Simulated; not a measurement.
# From PBEsol to G0W0: MoS2/WS2 (heterobilayer), part 2 of 2

How far does one-shot GW move the PBEsol gap of MoS2/WS2 (heterobilayer)?

PBEsol, then G0W0 on it, plane waves, PAW. Known limits of the many-body steps: finite bands, screening cutoff and k mesh; no spin-orbit coupling in G0W0.

So far. Step 2 (Bands along the symmetry lines): Over mesh and path the gap is 1.079 eV, from k = Γ to k = (0.167, 0.167, 0.000). The least direct gap found is 1.704 eV, at k = (0.333, 0.333, 0.000). On the 9×9×1 mesh alone the same run gives 1.169 eV, so that mesh misses an edge of PBEsol: 1.169 − 1.079 = +0.090 eV. The program's warnings for this run: xc potential rough in thin density.

In doubt: masses and optical values from hybrid runs of this build are listed as unsure (in some of the runs), which bears on the screening that GW takes from such a start.

**3. The quasiparticle correction**

G0W0 replaces the xc potential by a self-energy built once from the orbitals of the start. Levels are corrected in the window of bands that the input names, at points of the mesh.

This step: G0W0 on PBEsol, plane waves, PAW.

input.yaml

```yaml
crystal:
  lattice:
    - [3.1162077438, 0.0, 0.0]
    - [-1.5581038719, 2.6987150696, 0.0]
    - [0.0, 0.0, 41.2]
  atoms:
    - { symbol: Mo, position: [0.3333333333, 0.6666666667, 0.428487749] }
    - { symbol: S, position: [0.6666666667, 0.3333333333, 0.4664047126] }
    - { symbol: S, position: [0.6666666667, 0.3333333333, 0.3905527484] }
    - { symbol: W, position: [0.6666666667, 0.3333333333, 0.5712390979] }
    - { symbol: S, position: [0.3333333333, 0.6666666667, 0.6094472516] }
    - { symbol: S, position: [0.3333333333, 0.6666666667, 0.5330444421] }
  periodic: [true, true, false]
kpoints:
  mp_grid: { grid: [9, 9, 1] }
hamiltonian:
  xc: pbesol
scf:
  occupations: { method: fixed }
  convergence: { dr2_threshold: 1.0e-10 }
gw:
  n_empty_bands: 671
  ecut_chi: 90.0
  qp_bands: [v2, c2]
  qp_kpoints: band_edges
  screening: { model: contour_deformation }
```

Run with:

```console
$ dft run input.yaml --threads 3 --pin off --max-ram 92160MiB --backend cuda --events-out ev --progress --plain --runs-dir out --devices 1 --max-vram 13GiB  # rebuilt from the run's record
```

Numbers of over 12 decimals in the logs are rounded to 6 here.

Log:

```text
GPUs: using 1 of 1 available (devices: 1).
[...]
GPU FFT provider: cuFFT
GPU libraries: cuBLAS 13.8.2, cuFFT 12.4.0, cuSOLVER 12.3.4
Crystal: 6 atoms, lattice volume = 346.482 Å³
Basis set: ecut = 420 eV, 6725 PW (Γ)
Bands: 32, of which v1, the nominal top of the filled ones, is band 26 counted from 1 (25 counted from 0)
Symmetry: 6 space group operations
[...]
k-points: 12 of 81 (time reversal used)
[...]
GPU buffer pool allocated for 165888 grid points (all kernels)
[...]
SCF iter   1: F=—  HF=-18699.178275 eV  |F-HF|=—  |Δ(HF+E_count)|=         —  Δρ=4.49e-3  dr2=1.41e-1  ethr=1.77e-3  ⟨swp⟩=7.0  Hψ=2303  notcnv=0  defer=44
[...]
SCF iter  15: F=-18699.173140 eV  HF=-18699.173140 eV  |F-HF|=1.35e-10  |Δ(HF+E_count)|=  2.55e-11  Δρ=1.60e-8  dr2=1.84e-12  ethr=1.00e-12  ⟨swp⟩=2.0  Hψ=1031  notcnv=0
SCF 1 converged in 15 iterations: F = -18699.173140 eV  dr2 = 1.84e-12
[...]
NSCF: frozen V_eff on 12 k-points, pencils in batches of 32, up to order 128
the band table was solved once the SCF had ended and its energy, with any forces and stress, was formed, with the checks that follow a solve (2253 applications of the Hamiltonian). They found nothing against the state; the energy, forces and stress were not computed again (output.eigenvalues in the input reference)
[...]
NSCF: frozen V_eff on 12 k-points
WARN: eigensolver did not converge (k=1): 2 band(s) unlocked after 6 eigensolves, warm-restarted (20 sweeps on the last) at ethr=1.43e-11 eV (storage-precision floor; scheduled 1.00e-12 eV) (lowest unlocked band 700, counted from 0; max residual 4.03e-5 eV among the unlocked bands, 4.03e-5 eV over every band; other slots of this pass that fall short are told together in one closing line; warning suppressed until the next SCF loop or pass starts)
G₀W₀ screening: q 1/12
[... further progress lines ...]
[...]
SCF converged after 15 iterations
Free energy (F): -18699.173140 eV
[...]
Internal energy: -18699.173140 eV  (E = F + TS)
E sigma→0 (E₀):  -18699.173140 eV
Fermi energy:    -5.240111 eV
[...]
--- Band table (eV; the first three rows and the last of 12) ---
  k-point 0: bands = [... 22 lower, -7.2436, -7.2436, -6.2364, -5.2401, -2.9894, -2.9894, -2.7684, -2.7684, ... 2 higher]
  k-point 1: bands = [... 22 lower, -7.2082, -6.8006, -6.2586, -5.5923, -3.1958, -3.1484, -2.9888, -2.9436, ... 2 higher]
  k-point 2: bands = [... 22 lower, -7.4689, -7.0088, -6.6021, -6.4977, -3.7645, -3.3773, -3.2901, -3.0055, ... 2 higher]
  k-point 11: bands = [... 22 lower, -8.0953, -8.0917, -5.9679, -5.7259, -4.0221, -3.6671, -3.2113, -2.2899, ... 2 higher]
--- G₀W₀: contour deformation, 7 samples at zero and on the imaginary axis and 2 off it, 81 q-points, 671 empty bands' worth ---
  eigenvalues of the whole cell's RPA ε∞ on this k-mesh (on a slab, of 1 + 4πα/V) = 1.2450, 4.9384, 4.9384; static W/v taken at q = 0 is 0.377504
  band pass: the eigensolver left bands unlocked in 1 slot; of largest residual, k=1: 1 band unlocked, the lowest band 701 (counted from 1), max residual 4.03e-5 eV over all its bands; `*` marks the rows of those k-points, and any row can be off: every row's sums read bands of every k-point
  gw.qp_kpoints: band_edges: 10 of 12 stored k-points solved, in 1 pass; an edge of the gap read off the rows below is read off those points alone
    valence top: of the k-points left out ik 8 came nearest to being solved in a further pass, in band 25 (counted from 1, as in the quasiparticle table): it holds the edge there only if its correction is more favourable than any solved in that band by at least 1.026 eV; those differ by 0.216 eV
    conduction bottom: of the k-points left out ik 4 came nearest to being solved in a further pass, in band 27 (counted from 1, as in the quasiparticle table): it holds the edge there only if its correction is more favourable than any solved in that band by at least 0.582 eV; those differ by 0.183 eV
    ik  band        ε_KS         Σx   Σc(E_QP)       V_xc       Z   E_QP_lin       E_QP  E_QP is
     0    25     -6.2364   -18.4695     1.0243   -17.3295  0.7368    -6.3524    -6.3521  root
     0    26     -5.2401   -19.2683     0.6438   -18.5421  0.7461    -5.3226    -5.3224  root
     0    27     -2.9894   -13.7259    -4.1079   -18.4695  0.7350    -2.3440    -2.3537  root
     0    28     -2.9894   -13.7259    -4.1079   -18.4695  0.7350    -2.3440    -2.3537  root
     1    25     -6.2586   -18.7491     1.0544   -17.5895  0.7364    -6.3640    -6.3638  root *
     1    26     -5.5923   -19.2409     0.8199   -18.3249  0.7448    -5.6886    -5.6884  root *
     1    27     -3.1958   -13.5714    -4.0803   -18.2714  0.7328    -2.5665    -2.5761  root *
     1    28     -3.1484   -13.8523    -4.0774   -18.5354  0.7363    -2.5337    -2.5428  root *
     2    25     -6.6021   -19.1900     1.2028   -17.9210  0.7317    -6.6683    -6.6682  root
     2    26     -6.4977   -19.1526     1.1685   -17.8665  0.7390    -6.6155    -6.6153  root
     2    27     -3.7645   -13.4194    -3.8341   -17.8096  0.7423    -3.2020    -3.2084  root
     2    28     -3.3773   -14.3878    -3.9456   -18.9422  0.7295    -2.7594    -2.7686  root
     3    25     -7.1188   -18.6319     1.4727   -16.9996  0.7317    -7.2790    -7.2784  root
     3    26     -6.8991   -19.0077     1.3723   -17.5382  0.7327    -6.9965    -6.9962  root
     3    27     -3.5709   -14.1294    -4.1424   -18.9036  0.7345    -2.9298    -2.9393  root
     3    28     -3.5531   -15.3957    -4.1713   -20.2769  0.7268    -2.8308    -2.8433  root
     5    25     -6.4327   -19.2486     1.1546   -18.0214  0.7328    -6.5054    -6.5053  root
     5    26     -6.2164   -19.2344     1.0809   -18.0376  0.7414    -6.3325    -6.3323  root
     5    27     -3.7673   -13.4074    -3.7192   -17.6641  0.7432    -3.2240    -3.2298  root
     5    28     -3.4142   -13.6492    -4.0690   -18.3608  0.7427    -2.7623    -2.7715  root
     6    25     -6.7811   -19.7137     1.3309   -18.3654  0.7257    -6.7985    -6.7985  root
     6    26     -6.6914   -19.5430     1.3110   -18.0892  0.7392    -6.8347    -6.8342  root
     6    27     -4.0708   -13.5585    -3.7032   -17.8268  0.7465    -3.4997    -3.5057  root
     6    28     -3.5216   -13.8761    -3.9360   -18.4028  0.7435    -2.9235    -2.9310  root
     7    25     -6.5966   -19.0563     1.3188   -17.6176  0.7375    -6.7168    -6.7165  root
     7    26     -6.5117   -19.2453     1.2638   -17.8530  0.7406    -6.6405    -6.6403  root
     7    27     -3.6935   -14.5907    -4.0382   -19.2807  0.7361    -3.0322    -3.0417  root
     7    28     -3.1802   -15.4414    -4.3900   -20.5209  0.7284    -2.4776    -2.4906  root
     9    25     -6.6188   -19.5905     1.1591   -18.4380  0.7292    -6.6122    -6.6122  root
     9    26     -6.5136   -19.3557     1.1718   -18.0478  0.7422    -6.6500    -6.6497  root
     9    27     -3.9447   -13.7534    -3.7344   -18.0572  0.7465    -3.3690    -3.3753  root
     9    28     -3.2996   -13.7735    -3.9533   -18.3025  0.7431    -2.7162    -2.7239  root
    10    25     -6.2749   -18.9377     0.7912   -18.1377  0.7377    -6.2838    -6.2838  root
    10    26     -6.0960   -19.0150     0.7638   -18.1747  0.7456    -6.1725    -6.1724  root
    10    27     -3.6958   -15.8273    -3.9835   -20.5114  0.7288    -2.9839    -2.9952  root
    10    28     -3.2125   -15.3174    -3.9783   -19.8826  0.7441    -2.6178    -2.6256  root
    11    25     -5.9679   -19.0153     0.4633   -18.6086  0.7381    -5.9113    -5.9113  root
    11    26     -5.7259   -18.9325     0.4492   -18.4207  0.7498    -5.7885    -5.7884  root
    11    27     -4.0221   -16.1724    -3.7836   -20.6762  0.7325    -3.2913    -3.3019  root
    11    28     -3.6671   -15.8619    -3.6991   -20.1497  0.7521    -3.0721    -3.0783  root
```

Wall time 3.4 min (1 × NVIDIA H100 80GB HBM3 (shared by 6 runs) with 3 threads of AMD EPYC 7R13 (Zen 3), shared host); peak memory 3.2 GiB.

Numbers from this step:

- bands summed: 697
- plane waves in the screening matrix: 717
- q-points in the mesh: 81
- G0W0 gap over the corrected points: 1.817 eV
- k of the valence top: 0, 0, 0
- k of the conduction bottom: 0.1111, 0.2222, 0
- starting gap on the mesh: 1.169 eV
- Z at the valence top: 0.7461
- Z at the conduction bottom: 0.7465
- least direct G0W0 gap over the corrected points: 2.486 eV

Over 10 of 12 irreducible mesh points the G0W0 gap is 1.817 eV, from k = Γ to k = (0.111, 0.222, 0.000). The PBEsol gap of this run on the mesh is 1.169 eV. The two states that bound the G0W0 gap lie that far apart at the start, so the correction of the gap is 1.817 − 1.169 = +0.648 eV. The program's warnings for this run: eigensolver not converged.

Labels follow the order of the start: v1 is the top filled band, c1 the lowest empty one; levels that stay degenerate share a row, the window can cut a multiplet, doubted levels are not marked in this list, bands outside the window were not corrected, and the list may be a part of the corrected levels. The levels before and after the correction (eV, zero at the valence-band top of each column):

```
           conduction bottom  valence top
Kohn-Sham               1.17         0.00
     G0W0               1.82         0.00
```

```csv
,level,occupation,energy (eV)
Kohn-Sham,Γ v2,2,-0.996
Kohn-Sham,Γ v1,2,0.000
Kohn-Sham,Γ c1-c2,0,2.251
Kohn-Sham,(0.111 0.222 0) v2,2,-1.541
Kohn-Sham,(0.111 0.222 0) v1,2,-1.451
Kohn-Sham,(0.111 0.222 0) c1,0,1.169
Kohn-Sham,(0.111 0.222 0) c2,0,1.718
G0W0,Γ v2,2,-1.030
G0W0,Γ v1,2,0.000
G0W0,Γ c1-c2,0,2.969
G0W0,(0.111 0.222 0) v2,2,-1.476
G0W0,(0.111 0.222 0) v1,2,-1.512
G0W0,(0.111 0.222 0) c1,0,1.817
G0W0,(0.111 0.222 0) c2,0,2.391
```

The parts of the quasiparticle energy for the two states that bound the G0W0 gap, in eV on the run's own scale (QP = start + Σx + Σc − Vxc, with Σc at the quasiparticle energy):

| edge | k | band | start | Σx | Σc | Vxc | Z | QP |
| --- | --- | --- | --- | --- | --- | --- | --- | --- |
| valence top | Γ | 26 | −5.240 | −19.268 | 0.644 | −18.542 | 0.746 | −5.322 |
| conduction bottom | (0.111, 0.222, 0.000) | 27 | −4.071 | −13.559 | −3.703 | −17.827 | 0.747 | −3.506 |

**4. Spin-orbit coupling**

This run has two-component orbitals with spin-orbit coupling.

This step: DFT, PBEsol with spin-orbit coupling, plane waves, PAW.

input.yaml, the sections that differ from step 3:

```yaml
kpoints:
  mp_grid: { grid: [9, 9, 1] }
  band_path:
    path:
      - [0.0, 0.0, 0.0]
      - [0.5, 0.0, 0.0]
      - [0.3333333333, 0.3333333333, 0.0]
      - [0.1666666667, 0.1666666667, 0.0]
    npoints: 1
scf:
  occupations: { method: fermi_dirac, width: 0.02 }
  n_extra_bands: 12
magnetization:
  noncollinear: true
  spin_orbit: true
output:
  eigenvalues: true
# crystal, hamiltonian: as in step 3
# gw: removed
```

Log:

```text
[...]
GPUs: using 1 of 1 available (devices: 1).
[...]
non-collinear run that drives no moment, with spin-orbit: no starting moment large enough to seed its density (crystal.atoms[].spin), no starting occupations that ask for one, no magnetisation constraint and no magnetic field, so the semilocal B_xc is pinned to zero
[...]
GPU FFT provider: cuFFT
GPU libraries: cuBLAS 13.8.2, cuFFT 12.4.0, cuSOLVER 12.3.4
Crystal: 6 atoms, lattice volume = 346.482 Å³
Basis set: ecut = 420 eV, 6725 PW (Γ)
Bands: 64, of which v1, the nominal top of the filled ones, is band 52 counted from 1 (51 counted from 0)
Symmetry: 6 space group operations + 6 with time reversal
[...]
k-points: 12 of 81 (time reversal used)
Projection manifold: j_resolved (fully-relativistic pseudo-atomic orbitals)
[...]
GPU buffer pool allocated for 165888 grid points (all kernels)
[...]
SCF iter   1: F=—  HF=-18726.223745 eV  |F-HF|=—  |Δ(HF+E_count)|=         —  Δρ=3.76e-2  dr2=6.73e0  dr2_m=0.00e0 (ungated)  ethr=3.10e-3  |M|=0.00e0 ∫|m|=0.00e0 μB  |m|>n=0.0e0 m-floor=0.0e0 τ_xc=0.0e0  β_m=0.30  ⟨swp⟩=12.2  Hψ=5912  notcnv=0
[...]
spin=Noncollinear: Resta preconditioning applied to the charge; magnetization (m_x, m_y, m_z) channels mix plain (no charge-response kernel on spin).
SCF iter   2: F=—  HF=-18724.826215 eV  |F-HF|=—  |Δ(HF+E_count)|=    1.40e0  Δρ=1.70e-2  dr2=1.25e0  dr2_m=0.00e0 (ungated)  ethr=3.10e-3  |M|=0.00e0 ∫|m|=0.00e0 μB  |m|>n=0.0e0 m-floor=0.0e0 τ_xc=0.0e0  β_m=0.34  ⟨swp⟩=4.1  Hψ=1817  notcnv=0  defer=68
[...]
SCF iter  13: F=-18724.446991 eV  HF=-18724.446992 eV  |F-HF|=6.81e-8  |Δ(HF+E_count)|=   9.23e-8  Δρ=2.45e-6  dr2=9.23e-8  dr2_m=0.00e0 (ungated)  ethr=1.92e-10  |M|=0.00e0 ∫|m|=0.00e0 μB  |m|>n=0.0e0 m-floor=0.0e0 τ_xc=0.0e0  ⟨swp⟩=16.2  Hψ=4216  notcnv=0
SCF 1 converged in 13 iterations: F = -18724.446991 eV  dr2 = 9.23e-8
[...]
concurrent solve slots: 2 of 3 are kept, ahead of what memory takes: no pass of the eigensolver takes more rounds on 2
[...]
SCF converged after 13 iterations
Magnetization: |M| = 0.0000 μB,  M = (+0.0000, +0.0000, +0.0000) μB
Absolute magnetization: 0.0000 μB (∫|m|)
  site 0: m = (+0.0000, +0.0000, +0.0000) μB, |m| = 0.0000 μB  (R = 0.98 Å)
  site 1: m = (+0.0000, +0.0000, +0.0000) μB, |m| = 0.0000 μB  (R = 0.98 Å)
  site 2: m = (+0.0000, +0.0000, +0.0000) μB, |m| = 0.0000 μB  (R = 0.98 Å)
  site 3: m = (+0.0000, +0.0000, +0.0000) μB, |m| = 0.0000 μB  (R = 0.99 Å)
  site 4: m = (+0.0000, +0.0000, +0.0000) μB, |m| = 0.0000 μB  (R = 0.99 Å)
  site 5: m = (+0.0000, +0.0000, +0.0000) μB, |m| = 0.0000 μB  (R = 0.99 Å)
Free energy (F): -18724.446991 eV
[...]
Internal energy: -18724.446991 eV  (E = F + TS)
E sigma→0 (E₀):  -18724.446991 eV
Fermi energy:    -4.681757 eV
[...]
--- Band table (eV; the first three rows and the last of 12) ---
  k-point 0: bands = [... 48 lower, -6.2140, -6.2140, -5.2277, -5.2277, -3.0297, -3.0297, -2.9540, -2.9540, ... 8 higher]
  k-point 1: bands = [... 48 lower, -6.2457, -6.2389, -5.5853, -5.5779, -3.2190, -3.1956, -3.1554, -3.1434, ... 8 higher]
  k-point 2: bands = [... 48 lower, -6.5948, -6.5913, -6.4824, -6.4779, -3.7847, -3.7616, -3.3934, -3.3765, ... 8 higher]
  k-point 11: bands = [... 48 lower, -6.0212, -5.9985, -5.8155, -5.5355, -4.0249, -4.0235, -3.7334, -3.6725, ... 8 higher]
```

Elapsed: 10 s, on 1 × NVIDIA H100 80GB HBM3 (shared by 6 runs) with 3 threads; peak memory 1.1 GiB; 16 s of CPU time.

This step gave:

```
gap                             : 1.038 eV
valence top at                  : Γ
conduction bottom at            : k = (0.167, 0.167, 0.000)
least direct gap                : 1.511 eV
cell height                     : 41.2 Å
thickness between outer atoms   : 9.018 Å
ionisation potential (top face) : 5.201 eV
electron affinity (top face)    : 4.163 eV
```

Over mesh and listed points the gap is 1.038 eV, from k = Γ to k = (0.167, 0.167, 0.000). The least direct gap found is 1.511 eV, at k = (0.333, 0.333, 0.000). On the 9×9×1 mesh alone the same run gives 1.132 eV, so that mesh misses an edge of PBEsol+SOC: 1.132 − 1.038 = +0.094 eV. PBEsol+SOC against PBEsol: 1.038 − 1.079 = −0.041 eV, with the same mesh, set of files (read in its fully relativistic form for the spin-orbit run) and cutoff, and both edges at the same k points. The spin-orbit run sees mesh and listed points alone, so its gap is an upper bound: the coupling can move an edge off these points, the more so as this crystal has no centre of inversion, and the change over the zone, its sign included where it is small, is not known.

**5. The runs together**

Each gap is the least one over the points named; times are wall times on shared hosts, not benchmarks. A G0W0 time includes the run's own self-consistent start. Runs with listed points see these and the mesh alone, so an edge that moves elsewhere is missed. Rows marked * are further runs, not shown as steps, whose inputs differ from the G0W0 step on the same start in the columns given; solver thresholds can differ too.

```csv
level,mesh,"files, cutoff","bands summed, screening",points,gap (eV),valence top,conduction bottom,least direct gap (eV),time
PBEsol,9×9×1,"soft_2 PAW, 420 eV",-,mesh and path,1.079,Γ,"(0.167, 0.167, 0.000)",1.704,13 s
PBEsol+SOC,9×9×1,"soft_2 PAW, 420 eV",-,mesh and listed points,1.038,Γ,"(0.167, 0.167, 0.000)",1.511,10 s
G0W0@PBEsol*,9×9×1,"soft_2 PAW, 420 eV","304, 50 eV",10 of 12 irreducible mesh points,1.757,Γ,"(0.111, 0.222, 0.000)",2.501,52 s
G0W0@PBEsol,9×9×1,"soft_2 PAW, 420 eV","697, 90 eV",10 of 12 irreducible mesh points,1.817,Γ,"(0.111, 0.222, 0.000)",2.486,3.4 min
```

**6. Outcome**

| Property | Result |
| --- | --- |
| PBEsol gap over mesh and path | 1.079 eV, from k = Γ to k = (0.167, 0.167, 0.000) |
| G0W0@PBEsol gap over 10 of 12 irreducible mesh points | 1.817 eV, from k = Γ to k = (0.111, 0.222, 0.000) |
| PBEsol+SOC gap over mesh and listed points | 1.038 eV |
| GW settings | 9×9×1 mesh, 671 empty bands, screening to 90 eV |
| known limits | finite bands, screening cutoff and k mesh; no spin-orbit coupling in G0W0 |

What this shows: Over 10 of 12 irreducible mesh points the G0W0 gap is 1.817 eV, from k = Γ to k = (0.111, 0.222, 0.000). The PBEsol gap of this run on the mesh is 1.169 eV. The two states that bound the G0W0 gap lie that far apart at the start, so the correction of the gap is 1.817 − 1.169 = +0.648 eV. The valence state moves by −5.322 − (−5.240) = −0.082 eV and the conduction state by −3.506 − (−4.071) = +0.565 eV, on the run's own scale; with 304 bands the edge states move by +0.245 and +0.833 eV, so the split between the edges depends on the bands and cutoff. Over mesh and path, PBEsol puts the conduction bottom at k = (0.167, 0.167, 0.000), where no G0W0 correction was computed. The G0W0 gap over the whole zone is therefore not known from this run; at its settings it can only be equal to or under the 1.817 eV found, and no correction is carried over from another point. For the start itself the gap is 1.079 eV over mesh and path and 1.169 eV on the mesh of the G0W0 run. From 304 bands and 50 eV to 697 bands and 90 eV the gap moves by 1.817 − 1.757 = +0.060 eV; bands and screening cutoff rise together, so their parts are not told apart. Two runs can't test a law of convergence, so the limit is not known. G0W0 on other starts in this series, not shown as steps and not all at these settings: 2.015 eV on HSE06 (9×9×1, soft_2 PAW, 338 bands, 54 eV). PBEsol+SOC against PBEsol: 1.038 − 1.079 = −0.041 eV, with the same mesh, set of files (read in its fully relativistic form for the spin-orbit run) and cutoff, and both edges at the same k points. The spin-orbit run sees mesh and listed points alone, so its gap is an upper bound: the coupling can move an edge off these points, the more so as this crystal has no centre of inversion, and the change over the zone, its sign included where it is small, is not known. What spin-orbit coupling does to the G0W0 levels was not computed, so no sum with the G0W0 gap is formed. For the G0W0 step: the program's warnings for this run: eigensolver not converged. The G0W0 runs are scalar-relativistic. No pair of G0W0 runs that differ in the mesh alone is shown (9×9×1 is a supercell whose nearest images lie 28 Å apart), so the error from the mesh is not known here. G0W0 is shown with one set of atomic data (soft_2 PAW), so the error from the files is not known here.

[Paths, hosts, dates, memory and timing lines, banners, echoed tables and standing remarks are left out of the program output.]

[Logs are printed without paths, hosts, clocks, repeated set-up lines and the standing remarks that a program may print on its own settings, such as how far it seeks lower states.]

[Runs of the session that timed out or met a known fault of the program may be left out.]

[Cells called generated may have been cut or substituted from an entry of the Crystallography Open Database or the Materials Project.]

[Hosts, paths, dates, database ids (printed as entryN), source tags and the programs' standing remarks are cut or masked in the printed files.]
